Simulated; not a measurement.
# SnS2 monolayer (2H): energy less the reference against strain, fitted and tested on a withheld row

System: SnS2 monolayer (2H), 1 Sn and 2 S in the cell. From the study “SnS2 monolayer (2H) under uniaxial strain along a, the zigzag direction, with the width clamped”.

Method: DFT PBE, scalar-relativistic, plane waves, PAW; PAW set soft_1. Settings shared by all rows: cutoff 420 eV. The width is clamped, so the contraction across the strain that a free sheet shows is left out. Spin-orbit coupling is left out, which can matter for the heavy elements here. The starting cell was built on a prototype and not taken from a measurement. Only the zone centre was solved, so an instability at another wavevector cannot show here.

Energies are extrapolated to zero smearing, and E0 is that at rest; imaginary frequencies occur in the series; the cell is clamped and the atoms are relaxed.

Results; the value marked ? is withheld:

```
strain (%)  energy less the reference (meV/atom)
        -3                                 10.12
        -2                                  4.39
        -1                                  1.07
         0                                  0.00
         1                                  1.03
         2                                     ?
         3                                  8.86
         4                                 15.41
         5                                 23.53
```

Q: Fit the rows given and predict the energy less the reference at strain = 2 %.

**Law.** Counted from rest, the energy starts with the square of the strain, and a cubic term holds the first anharmonic part. In symbols, E = c2 x² + c3 x³, x in %, with energy less the reference in meV/atom.

**Fit.** Least squares on 7 rows gives c2 = 1.0548 and c3 = -0.022795.

```
strain (%)  computed     fit  computed − fit
        -3     10.12  10.109           0.011
        -2      4.39   4.402          -0.012
        -1      1.07   1.078          -0.008
         1      1.03   1.032          -0.002
         3      8.86   8.878          -0.018
         4     15.41  15.418          -0.008
         5     23.53  23.521           0.009
```

The cubic term is negative, so stretching costs less than compression of the same size.

**Prediction.** At strain = 2 % the law predicts 4.037 meV/atom. The computed value is 4.03 meV/atom, within one unit of its last digit of the prediction. The row lies between fitted rows, so this is an interpolation. The miss is of the size of the rounding of the printed values.

Measured cost of this study's runs, whether or not they are used above (PBE, SnS2, 3 atoms, cutoff 420 eV), all on 4 threads of Arm Neoverse V1, shared host:

| run | k-mesh | runs | wall time |
| --- | --- | --- | --- |
| cell relaxation | 6×6×1 | 1 | 11 s |
| cell relaxation | 9×9×1 | 2 | 12 to 15 s each |
| DFPT phonons | 9×9×1 | 9 | 29 to 37 s each |
| relaxation of atoms | 9×9×1 | 8 | 17 to 21 s each |

[Logs are printed without paths, hosts, clocks, repeated set-up lines and the standing remarks that a program may print on its own settings, such as how far it seeks lower states.]

[Hosts, paths, dates, database ids (printed as entryN), source tags and the programs' standing remarks are cut or masked in the printed files.]
